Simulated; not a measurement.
# How the conductance of ZrN/CaO/ZrN changes with thickness, part 4 of 7

How fast does the current through ZrN/CaO/ZrN fall with each added layer? Both electrodes are ZrN rock salt(111); the barrier is CaO rock salt(111) (Ca and Ca faces). In the first transport cell, after relaxation, the nearest pair of electrode and barrier is Zr–Ca at 3.64 Å, at a slant, at the lower face and Zr–Ca at 3.64 Å, at a slant, at the upper one. All share a net of side 3.415 Å, which strains the lower electrode by +5.0 % and the barrier by +0.0 %, against typed lattice constants near PBE's. The first steps treat the bulk electrodes alone.

PBE DFT, plane waves, PAW files (the session's first sound run).

So far, transmission at the Fermi level (a spin, zone mean): step 4 (transmission over a wide range of energy) 0.00112. Also channels of the lower lead: step 4 1.37.

The structure was built from a prototype and need not be the compound's stable phase.

**5. Conductance, atomic planes in the barrier 5, gap between the electrodes 11.74 Å**

Level of this step: PBE DFT, plane waves, PAW files; ballistic transmission by layer matching between semi-infinite leads.

System of this step: ZrN/CaO/ZrN. The cell holds 35 atoms: 16 Zr, 14 N, 3 Ca and 2 O. Its edges and angles: a = 3.415 Å, b = 3.415 Å, c = 60.927 Å, α = 90.0°, β = 90.0°, γ = 120.0°. Regions: left electrode, 15 atoms (8 Zr and 7 N); barrier, 5 atoms (3 Ca and 2 O); right electrode, 15 atoms (8 Zr and 7 N). Vacuum lies along c.

The conductance needs T(E) within ten thermal energies of the Fermi level, on steps under 1.5 kT, and a finer mesh (30×30), since the current can rest on few wavevectors.

The input, input.yaml:

```yaml
crystal:
  lattice:
    - [3.415, 0.0, 0.0]
    - [-1.7075, 2.9574767539, 0.0]
    - [0.0, 0.0, 60.9274806193]
  atoms:
    - { symbol: Zr, position: [0.33333333, 0.66666667, 0.1148906853] }
    - { symbol: "N", position: [0.66666667, 0.33333333, 0.1358525338] }
    - { symbol: Zr, position: [0.0, 0.0, 0.1568143823] }
    - { symbol: "N", position: [0.33333333, 0.66666667, 0.1777762308] }
    - { symbol: Zr, position: [0.66666667, 0.33333333, 0.1987380793] }
    - { symbol: "N", position: [0.0, 0.0, 0.2196999279] }
    - { symbol: Zr, position: [0.33333333, 0.66666667, 0.2406617764] }
    - { symbol: "N", position: [0.66666667, 0.33333333, 0.2616236249] }
    - { symbol: Zr, position: [0.0, 0.0, 0.2825854734] }
    - { symbol: "N", position: [0.33333333, 0.66666667, 0.3035473219] }
    - { symbol: Zr, position: [0.66666667, 0.33333333, 0.3245091705] }
    - { symbol: "N", position: [0.0, 0.0, 0.345471019] }
    - { symbol: Zr, position: [0.33333333, 0.66666667, 0.3664328675] }
    - { symbol: "N", position: [0.66666667, 0.33333333, 0.387394716] }
    - { symbol: Zr, position: [0.0, 0.0, 0.4036228125] }
    - { symbol: Ca, position: [0.33333333, 0.66666667, 0.4537624861] }
    - { symbol: O, position: [0.66666667, 0.33333333, 0.4769415121] }
    - { symbol: Ca, position: [0.0, 0.0, 0.5000070769] }
    - { symbol: O, position: [0.33333333, 0.66666667, 0.5230726839] }
    - { symbol: Ca, position: [0.66666667, 0.33333333, 0.5462517786] }
    - { symbol: Zr, position: [0.0, 0.0, 0.5963770493] }
    - { symbol: "N", position: [0.33333333, 0.66666667, 0.612605284] }
    - { symbol: Zr, position: [0.66666667, 0.33333333, 0.6335671325] }
    - { symbol: "N", position: [0.0, 0.0, 0.654528981] }
    - { symbol: Zr, position: [0.33333333, 0.66666667, 0.6754908295] }
    - { symbol: "N", position: [0.66666667, 0.33333333, 0.6964526781] }
    - { symbol: Zr, position: [0.0, 0.0, 0.7174145266] }
    - { symbol: "N", position: [0.33333333, 0.66666667, 0.7383763751] }
    - { symbol: Zr, position: [0.66666667, 0.33333333, 0.7593382236] }
    - { symbol: "N", position: [0.0, 0.0, 0.7803000721] }
    - { symbol: Zr, position: [0.33333333, 0.66666667, 0.8012619207] }
    - { symbol: "N", position: [0.66666667, 0.33333333, 0.8222237692] }
    - { symbol: Zr, position: [0.0, 0.0, 0.8431856177] }
    - { symbol: "N", position: [0.33333333, 0.66666667, 0.8641474662] }
    - { symbol: Zr, position: [0.66666667, 0.33333333, 0.8851093147] }
kpoints:
  mp_grid: { grid: [12, 12, 1] }
scf:
  occupations: { method: fermi_dirac, width: 0.1 }
  max_iter: 150
hamiltonian:
  xc: pbe
output:
  transmission:
    kmesh: [30, 30]
    e_range: [-0.26, 0.27]
    de: 0.0375
    leads: [[6, 8], [27, 29]]
```

On the command line:

```sh
$ dft run input.yaml --threads 4 --pin off --max-ram 12288MiB --backend cpu --events-out ev --progress --plain --runs-dir out
```

Numbers of over 12 decimals in the logs are rounded to 6 here.

The log of the run:

```text
[...]
Crystal: 35 atoms, lattice volume = 615.354 Å³
Basis set: ecut = 420 eV, 11999 PW (Γ)
Bands: 187, of which v1, the nominal top of the filled ones, is band 152 counted from 1 (151 counted from 0)
Symmetry: 12 space group operations
[...]
k-points: 19 of 144
[...]
SCF iter   1: F=—  HF=-78953.476371 eV  |F-HF|=—  |Δ(HF+E_count)|=         —  Δρ=1.18e-2  dr2=2.10e2  ethr=1.77e-3  ⟨swp⟩=13.8  Hψ=22503  notcnv=0
[...]
SCF iter  10: F=-78952.893714 eV  HF=-78952.893714 eV  |F-HF|=1.83e-8  |Δ(HF+E_count)|=   8.48e-8  Δρ=2.25e-6  dr2=6.32e-8  ethr=3.29e-11  ⟨swp⟩=14.1  Hψ=13328  notcnv=0
SCF 1 converged in 10 iterations: F = -78952.893714 eV  dr2 = 6.32e-8
[...]
transmission: 458 of 4550 steps passed
transmission: 916 of 4550 steps passed
[...]
transmission: 4550 of 4550 steps passed
SCF converged after 10 iterations
Free energy (F): -78952.893714 eV
[...]
Internal energy: -78952.322938 eV  (E = F + TS)
E sigma→0 (E₀):  -78952.608326 eV
Entropy (-TS):   -0.570777 eV (-16.308 meV/atom)
Fermi energy:    11.192518 eV
[...]
--- Band table (eV; the first three rows and the last of 19) ---
  k-point 0: bands = [... 148 lower, 10.8086, 10.8086, 10.8086, 10.8086, 11.2785, 11.2785, 11.2785, 11.2785, ... 31 higher]
  k-point 1: bands = [... 148 lower, 10.7197, 10.7197, 10.9681, 10.9701, 10.9701, 10.9701, 11.3006, 11.3012, ... 31 higher]
  k-point 2: bands = [... 148 lower, 10.7311, 10.7326, 11.1550, 11.1550, 11.2164, 11.2183, 11.3852, 11.3852, ... 31 higher]
  k-point 18: bands = [... 148 lower, 11.1302, 11.1356, 11.5040, 11.5040, 11.5918, 11.5952, 11.5952, 11.5961, ... 31 higher]
--- Transmission ---
  basis      : 85 plane waves across, 50 finite elements along
  points     : 91, standing for a mesh of 30 x 30
  filling    : by the input's occupations and mesh, since the crystals that have channels conduct as metals do. If one of these is a semiconductor, that mesh has misplaced its level
[...]
filled         : 16.8 meV under the level at which it is neutral
    channels       : 1.405556e0 a spin
    conductance    : 1.0881e15 S/m² at 300 K; may be off by some 0.0 % by where its bands' edges are placed, 2.6 % from the k-mesh, 0.3 % from the distance to neutral
    slowest decay  : 0.1591 /Å at (0.3333, 0.3333)
[...]
filled         : 16.8 meV under the level at which it is neutral
    channels       : 1.405556e0 a spin
[...]
slowest decay  : 0.1591 /Å at (0.3333, 0.3333)
  junction   : crystal 0 to crystal 1, 17.09 to 43.84 Å
    transmission   : 4.440154e-3 a spin
    conductance    : 8.8126e12 S/m² at 300 K (9.0623e12 on every other point, 8.5963e12 on every other energy)
    error estimate : 2.5 % from the energy spacing and 0.0 % from band edges of the leads and from resonances (wavevectors taken as independent; lower de), 7.2 % from the k-mesh, 394.6 % from the steps of its leads' Hamiltonians or their offsets (lay more layers), 53.9 % from the distance to neutral
    resistance     : 1.1256e-1 Ω µm² beyond half of each lead's own
```

Run time: 4.8 min. Hardware: 4 threads of Intel Xeon Platinum 8259CL at 2.50GHz (Skylake/Cascade Lake), shared host; peak memory 3.5 GiB.

Numbers from this step:

```yaml
free_energy: -78952.8937 eV
fermi_energy: 11.19 eV
transmission_at_the_fermi_level_a_spin_zone_mean: 0.004440
channels_of_the_lower_lead: 1.406
channels_of_the_upper_lead: 1.406
ballistic_conductance_of_the_lower_lead: 1.09e15 S/m²
ballistic_conductance_of_the_upper_lead: 1.09e15 S/m²
junction_conductance: 8.81e12 S/m²
error_estimates_by_source_in_the_log_s_order: 2.5, 0, 7.2, 394.6, 53.9 %
resistance_area_product_beyond_the_leads: 0.1126 Ω um²
```

One spin. The transmission, zone mean by energy, zero at the Fermi level:

```
energy (eV)  transmission, zone mean
     -0.260                   4.1e-4
     -0.223                   4.8e-4
     -0.185                   5.6e-4
     -0.147                   6.4e-4
     -0.110                   9.2e-4
     -0.072                  0.00147
     -0.035                  0.00224
      0.003                  0.00444
      0.040                   0.0111
      0.077                   0.0565
      0.115                    0.137
      0.152                   0.0883
      0.190                   0.0171
      0.228                  0.00398
      0.265                  0.00212
```

One spin. The open channels, zone mean, lower lead = upper lead by energy, zero at the Fermi level:

| energy (eV) | open channels, zone mean, lower lead = upper lead |
| --- | --- |
| -0.260 | 1.29 |
| -0.223 | 1.33 |
| -0.185 | 1.34 |
| -0.147 | 1.37 |
| -0.110 | 1.38 |
| -0.072 | 1.40 |
| -0.035 | 1.43 |
| 0.003 | 1.41 |
| 0.040 | 1.43 |
| 0.077 | 1.45 |
| 0.115 | 1.47 |
| 0.152 | 1.48 |
| 0.190 | 1.48 |
| 0.228 | 1.52 |
| 0.265 | 1.53 |

Transmission over k1 and k2. At 0.0025 eV from the Fermi level; zeros and values more than six decades under the largest are shown at that floor.

log10 of the mean of each cell. Values, 12 rows by 16 columns:
```
-1.7 -2.1 -2.0 -2.2 -3.7 -2.8 -2.0 -2.2 -1.8 -1.9 -2.5 -2.4 -2.6 -2.2 -2.8 -2.0
-2.0 -2.1 -2.4 -2.1 -2.8 -4.4 -2.5 -2.2 -2.5 -2.1 -2.0 -2.3 -2.2 -2.5 -2.4 -2.3
-3.1 -2.5 -2.3 -2.5 -2.7 -3.7 -3.9 -2.7 -2.6 -2.1 -2.8 -3.2 -3.0 -2.4 -2.4 -2.7
-2.5 -3.8 -4.3 -3.2 -3.1 -3.5 -4.6 -3.5 -3.1 -3.2 -4.3 -4.1 -3.3 -2.1 -3.1 -2.4
-2.0 -2.1 -2.5 -3.0 -4.7 -4.1 -3.5 -3.6 -3.6 -4.2 -5.0 -3.6 -2.4 -1.9 -2.2 -2.1
-1.6 -2.2 -2.3 -2.5 -2.9 -3.8 -3.6 -4.5 -4.4 -3.7 -3.8 -2.9 -2.4 -2.4 -2.3 -1.7
-1.7 -2.0 -2.2 -2.1 -2.5 -3.4 -4.0 -3.7 -4.1 -3.8 -3.6 -3.6 -2.9 -2.3 -2.2 -2.1
-2.2 -2.5 -2.1 -2.2 -3.9 -4.5 -5.0 -4.1 -3.6 -3.7 -3.7 -4.3 -4.7 -4.1 -2.6 -2.1
-2.5 -2.5 -2.3 -2.5 -3.5 -4.0 -3.4 -2.5 -3.0 -3.9 -4.6 -3.0 -2.8 -2.7 -3.9 -3.6
-2.2 -2.3 -2.4 -2.6 -2.3 -2.2 -1.9 -2.2 -2.6 -2.4 -4.4 -3.2 -2.3 -2.3 -2.1 -2.1
-2.2 -3.1 -2.4 -2.4 -2.5 -2.9 -2.2 -2.2 -2.4 -2.1 -2.8 -4.1 -2.6 -2.1 -2.4 -2.2
-1.5 -2.1 -2.2 -2.5 -2.5 -2.2 -2.1 -1.6 -1.6 -2.0 -2.0 -2.8 -3.2 -2.0 -2.2 -1.7
```
Columns: k1 (b1) from -0.5 to 0.467; rows upwards: k2 (b2) from -0.5 to 0.467.

G = 8.8e12 S/m² (1/G = 0.113 Ω µm²). The largest error estimate is 395 %, from the leads' potential steps. In the worse lead the potential repeats within 42 meV, which the program flags as too much for a lead, so G carries that doubt. By hand, Landauer's formula with T at one energy: G = (e²/h) ΣT / A = 3.874e-5 S × 0.00888 / 10.10 Å² = 3.4e12 S/m², with T summed over both spins. The printed value averages T over the Fermi window and is 2.6 times this.

**6. Conductance, 37 atoms**

System of this step: ZrN/CaO/ZrN. The cell holds 37 atoms: 16 Zr, 14 N, 4 Ca and 3 O. Cell: a = 3.415 Å, b = 3.415 Å, c = 63.727 Å, α = 90.0°, β = 90.0°, γ = 120.0°. Regions: left electrode, 15 atoms (8 Zr and 7 N); barrier, 7 atoms (4 Ca and 3 O); right electrode, 15 atoms (8 Zr and 7 N). Vacuum lies along c.

Barrier layers are added or taken out in the middle, and the relaxed faces stay.

The input, input.yaml:

```yaml
crystal:
  lattice:
    - [3.415, 0.0, 0.0]
    - [-1.7075, 2.9574767539, 0.0]
    - [0.0, 0.0, 63.726740285]
  atoms:
    - { symbol: Zr, position: [0.33333333, 0.66666667, 0.1098439991] }
    - { symbol: "N", position: [0.66666667, 0.33333333, 0.1298850778] }
    - { symbol: Zr, position: [0.0, 0.0, 0.1499261565] }
    - { symbol: "N", position: [0.33333333, 0.66666667, 0.1699672353] }
    - { symbol: Zr, position: [0.66666667, 0.33333333, 0.190008314] }
    - { symbol: "N", position: [0.0, 0.0, 0.2100493927] }
    - { symbol: Zr, position: [0.33333333, 0.66666667, 0.2300904715] }
    - { symbol: "N", position: [0.66666667, 0.33333333, 0.2501315502] }
    - { symbol: Zr, position: [0.0, 0.0, 0.2701726289] }
    - { symbol: "N", position: [0.33333333, 0.66666667, 0.2902137076] }
    - { symbol: Zr, position: [0.66666667, 0.33333333, 0.3102547864] }
    - { symbol: "N", position: [0.0, 0.0, 0.3302958651] }
    - { symbol: Zr, position: [0.33333333, 0.66666667, 0.3503369438] }
    - { symbol: "N", position: [0.66666667, 0.33333333, 0.3703780226] }
    - { symbol: Zr, position: [0.0, 0.0, 0.385893284] }
    - { symbol: Ca, position: [0.33333333, 0.66666667, 0.4338305232] }
    - { symbol: O, position: [0.66666667, 0.33333333, 0.4559913877] }
    - { symbol: Ca, position: [0.0, 0.0, 0.4780437749] }
    - { symbol: O, position: [0.33333333, 0.66666667, 0.5000067614] }
    - { symbol: Ca, position: [0.66666667, 0.33333333, 0.5219697572] }
    - { symbol: O, position: [0.0, 0.0, 0.5440221847] }
    - { symbol: Ca, position: [0.33333333, 0.66666667, 0.5661831149] }
    - { symbol: Zr, position: [0.66666667, 0.33333333, 0.6141065839] }
    - { symbol: "N", position: [0.0, 0.0, 0.6296219774] }
    - { symbol: Zr, position: [0.33333333, 0.66666667, 0.6496630562] }
    - { symbol: "N", position: [0.66666667, 0.33333333, 0.6697041349] }
    - { symbol: Zr, position: [0.0, 0.0, 0.6897452136] }
    - { symbol: "N", position: [0.33333333, 0.66666667, 0.7097862924] }
    - { symbol: Zr, position: [0.66666667, 0.33333333, 0.7298273711] }
    - { symbol: "N", position: [0.0, 0.0, 0.7498684498] }
    - { symbol: Zr, position: [0.33333333, 0.66666667, 0.7699095285] }
    - { symbol: "N", position: [0.66666667, 0.33333333, 0.7899506073] }
    - { symbol: Zr, position: [0.0, 0.0, 0.809991686] }
    - { symbol: "N", position: [0.33333333, 0.66666667, 0.8300327647] }
    - { symbol: Zr, position: [0.66666667, 0.33333333, 0.8500738435] }
    - { symbol: "N", position: [0.0, 0.0, 0.8701149222] }
    - { symbol: Zr, position: [0.33333333, 0.66666667, 0.8901560009] }
kpoints:
  mp_grid: { grid: [12, 12, 1] }
scf:
  occupations: { method: fermi_dirac, width: 0.1 }
  max_iter: 150
hamiltonian:
  xc: pbe
output:
  transmission:
    kmesh: [30, 30]
    e_range: [-0.26, 0.27]
    de: 0.0375
    leads: [[6, 8], [29, 31]]
```

The log of the run:

```text
[...]
Crystal: 37 atoms, lattice volume = 643.626 Å³
Basis set: ecut = 420 eV, 12549 PW (Γ)
Bands: 197, of which v1, the nominal top of the filled ones, is band 160 counted from 1 (159 counted from 0)
Symmetry: 12 space group operations
[...]
k-points: 19 of 144
[...]
SCF iter   1: F=—  HF=-81341.214249 eV  |F-HF|=—  |Δ(HF+E_count)|=         —  Δρ=1.16e-2  dr2=2.07e2  ethr=1.77e-3  ⟨swp⟩=14.7  Hψ=24739  notcnv=0  defer=4
[...]
SCF iter  11: F=-81340.615751 eV  HF=-81340.615751 eV  |F-HF|=1.01e-8  |Δ(HF+E_count)|=   5.75e-8  Δρ=1.10e-6  dr2=1.78e-8  ethr=3.13e-11  ⟨swp⟩=16.2  Hψ=11874  notcnv=0
SCF 1 converged in 11 iterations: F = -81340.615751 eV  dr2 = 1.78e-8
[...]
transmission: 521 of 5187 steps passed
transmission: 1042 of 5187 steps passed
[...]
transmission: 5187 of 5187 steps passed
SCF converged after 11 iterations
Free energy (F): -81340.615751 eV
[...]
Internal energy: -81340.044417 eV  (E = F + TS)
E sigma→0 (E₀):  -81340.330084 eV
Entropy (-TS):   -0.571334 eV (-15.441 meV/atom)
Fermi energy:    11.181514 eV
[...]
--- Band table (eV; the first three rows and the last of 19) ---
  k-point 0: bands = [... 156 lower, 10.7976, 10.7976, 10.7977, 10.7977, 11.2676, 11.2676, 11.2676, 11.2676, ... 33 higher]
  k-point 1: bands = [... 156 lower, 10.7087, 10.7087, 10.9578, 10.9584, 10.9592, 10.9592, 11.2898, 11.2900, ... 33 higher]
  k-point 2: bands = [... 156 lower, 10.7207, 10.7211, 11.1440, 11.1440, 11.2061, 11.2067, 11.3742, 11.3743, ... 33 higher]
  k-point 18: bands = [... 156 lower, 11.1218, 11.1218, 11.4930, 11.4930, 11.5829, 11.5829, 11.5842, 11.5842, ... 33 higher]
--- Transmission ---
  basis      : 85 plane waves across, 57 finite elements along
  points     : 91, standing for a mesh of 30 x 30
[...]
filled         : 16.8 meV under the level at which it is neutral
    channels       : 1.405556e0 a spin
[...]
slowest decay  : 0.1591 /Å at (0.3333, 0.3333)
[...]
filled         : 16.8 meV under the level at which it is neutral
    channels       : 1.405556e0 a spin
[...]
slowest decay  : 0.1591 /Å at (0.3333, 0.3333)
  junction   : crystal 0 to crystal 1, 17.09 to 46.64 Å
    transmission   : 9.560076e-4 a spin
[...]
resistance     : 3.1513e-1 Ω µm² beyond half of each lead's own
```

Elapsed: 5.2 min, on 4 threads; peak memory 3.8 GiB.

Numbers from this step:

```
free energy                                         : -81340.6158 eV
Fermi energy                                        : 11.18 eV
transmission at the Fermi level (a spin, zone mean) : 9.56e-4
junction conductance                                : 3.16e12 S/m²
error estimates by source, in the log's order       : 0.9, 0, 8.4, 826.2, 66.2 %
resistance-area product beyond the leads            : 0.3151 Ω um²
```

One spin. Transmission, zone mean against energy, zero at the Fermi level:

```csv
energy (eV),"transmission, zone mean"
-0.260,4.7e-5
-0.223,5.4e-5
-0.185,7.4e-5
-0.147,1.1e-4
-0.110,1.5e-4
-0.072,2.3e-4
-0.035,4.2e-4
0.003,9.6e-4
0.040,0.00278
0.077,0.0169
0.115,0.0958
0.152,0.0451
0.190,0.00528
0.228,0.00100
0.265,4.3e-4
```

One spin. The open channels, zone mean, lower lead = upper lead by energy, zero at the Fermi level:

(Unchanged from step 5.)

Transmission over k1 and k2. At 0.0025 eV from the Fermi level; zeros and values more than six decades under the largest are shown at that floor.

log10 of the mean of each cell. Values, 12 rows by 16 columns:
```
-2.2 -2.6 -2.7 -2.8 -4.5 -3.3 -2.6 -2.8 -2.3 -2.5 -3.2 -3.3 -4.1 -3.3 -3.6 -2.6
-2.5 -2.8 -3.2 -3.0 -4.0 -5.0 -3.2 -3.1 -3.2 -2.8 -2.5 -3.1 -4.1 -4.9 -4.4 -3.2
-4.1 -3.0 -3.2 -3.7 -4.1 -5.1 -5.6 -4.1 -3.8 -2.9 -3.3 -4.2 -4.5 -4.1 -4.5 -4.1
-3.0 -4.5 -5.0 -4.9 -4.4 -4.7 -6.0 -4.8 -4.3 -4.9 -5.2 -4.7 -4.3 -2.8 -4.0 -3.3
-2.6 -2.7 -3.3 -4.4 -6.2 -5.4 -4.6 -4.7 -4.8 -5.4 -6.4 -5.1 -3.2 -2.5 -2.9 -2.7
-2.1 -2.8 -3.2 -3.7 -4.2 -4.9 -4.6 -5.3 -5.3 -4.7 -4.9 -4.3 -3.6 -3.3 -2.9 -2.2
-2.2 -2.5 -2.9 -2.9 -3.8 -4.7 -5.2 -4.7 -5.0 -4.8 -4.8 -4.8 -4.3 -3.5 -2.9 -2.7
-2.7 -3.2 -2.6 -2.7 -4.5 -5.6 -6.5 -5.2 -4.7 -4.8 -4.9 -5.4 -6.2 -5.0 -3.2 -2.7
-3.4 -3.8 -3.5 -3.7 -4.5 -4.6 -4.4 -3.9 -4.2 -5.3 -5.8 -4.3 -4.2 -4.0 -4.4 -4.4
-2.9 -3.7 -4.8 -4.6 -3.6 -2.8 -2.5 -3.2 -3.7 -3.7 -5.7 -4.8 -3.6 -3.4 -2.8 -2.6
-2.9 -3.9 -4.2 -4.4 -4.1 -3.6 -2.9 -2.8 -3.1 -2.8 -3.4 -4.7 -3.3 -2.8 -3.1 -2.8
-2.0 -2.7 -2.9 -3.2 -3.6 -2.8 -2.8 -2.1 -2.1 -2.6 -2.6 -3.4 -4.1 -2.5 -2.8 -2.2
```
Columns: k1 (b1) from -0.5 to 0.467; rows upwards: k2 (b2) from -0.5 to 0.467.

G = 3.2e12 S/m² (1/G = 0.316 Ω µm²), 0.36 times the step before of this kind, a change inside the error estimates. The largest error estimate is 826 %, from the leads' potential steps. In the worse lead the potential repeats within 42 meV, which the program flags as too much for a lead, so G carries that doubt.

(Continued in part 5 of 7.)

[Logs are printed without paths, hosts, clocks, repeated set-up lines and the standing remarks that a program may print on its own settings, such as how far it seeks lower states.]

[Hosts, paths, dates, database ids (printed as entryN), source tags and the programs' standing remarks are cut or masked in the printed files.]
